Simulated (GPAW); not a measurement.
# Ir(100): dipole along the normal against field, fitted and tested on a withheld row

System: Ir(100), 2 Ir in the cell. Cell as run: a = 2.715, b = 2.715, c = 19.920 Å, angles 90.0, 90.0, 90.0°, 2 atoms. From the study “Screening of a field by a 2-layer slab of Ir(100)”.

Method: GPAW, PAW setups; slab in vacuum; induced dipole against applied field (GPAW 26.7.0). Settings shared by all rows: cutoff 400 eV. The runs had no spin polarisation, so a magnetic state, which thin layers of d-metal atoms can have, wasn't tested. The in-plane lattice was kept as typed, which isn't the functional's own and leaves some strain; spin-orbit coupling and temperature are left out.

Computed values, one withheld:

```csv
field (V/Å),dipole along the normal (e·Å)
-0.2,?
-0.1,-0.0210
-0.05,-0.0105
0,0.0000
0.05,0.0104
0.1,0.0209
0.2,0.0418
0.3,0.0628
```

**Question.** Choose a law, fit it, and give the withheld dipole along the normal (field = -0.2 V/Å).

**Law.** In a weak field the induced dipole is proportional to the field, so the points should lie on a straight line whose intercept is the permanent dipole. In symbols, p = c0 + c1 F, with dipole along the normal in e·Å.

**Fit.** Least squares on 7 rows: the means are 0.0714286 for F and 0.0149143 for the value; the sums about the means are Sxx = 0.119286 and Sxy = 0.0249779. So c1 = Sxy/Sxx = 0.209395 and c0 = 0.0149143 − c1 × 0.0714286 = -4.2515e-5.

```csv
field (V/Å),computed,fit,computed − fit
-0.1,-0.0210,-0.02098,-0.00002
-0.05,-0.0105,-0.01051,0.00001
0,0.0000,-0.00004,0.00004
0.05,0.0104,0.01043,-0.00003
0.1,0.0209,0.02090,0.00000
0.2,0.0418,0.04184,-0.00004
0.3,0.0628,0.06278,0.00002
```

The slope, 0.209 e Å²/V, is the response of the cell; times 14.40 eV Å it is a polarisability volume α of 3.02 Å³. Over the cell's area of 7.373 Å², 4πα/A = 5.14 Å, which in a slab model is d (1 − 1/ε).

**Prediction.** At field = -0.2 V/Å the law predicts -0.04192 e·Å. The computed value is -0.0420 e·Å, 0.00008 below the prediction (0.2 % of it). The row lies beyond the fitted rows, so this is an extrapolation. The miss is 3 times the rms residual of the fit, 0.00003.

Measured cost of this study's runs, whether or not they are used above (GPAW, whole script, PBE, Ir, 2 atoms, k-mesh 12×12, cutoff 400 eV): 8 runs, 11 to 27 s each, on 1 thread of AMD EPYC 9R45 (Zen 5), shared host.

[Logs are printed without paths, hosts, clocks, repeated set-up lines and the standing remarks that a program may print on its own settings, such as how far it seeks lower states.]

[Hosts, paths, dates, database ids (printed as entryN), source tags and the programs' standing remarks are cut or masked in the printed files.]
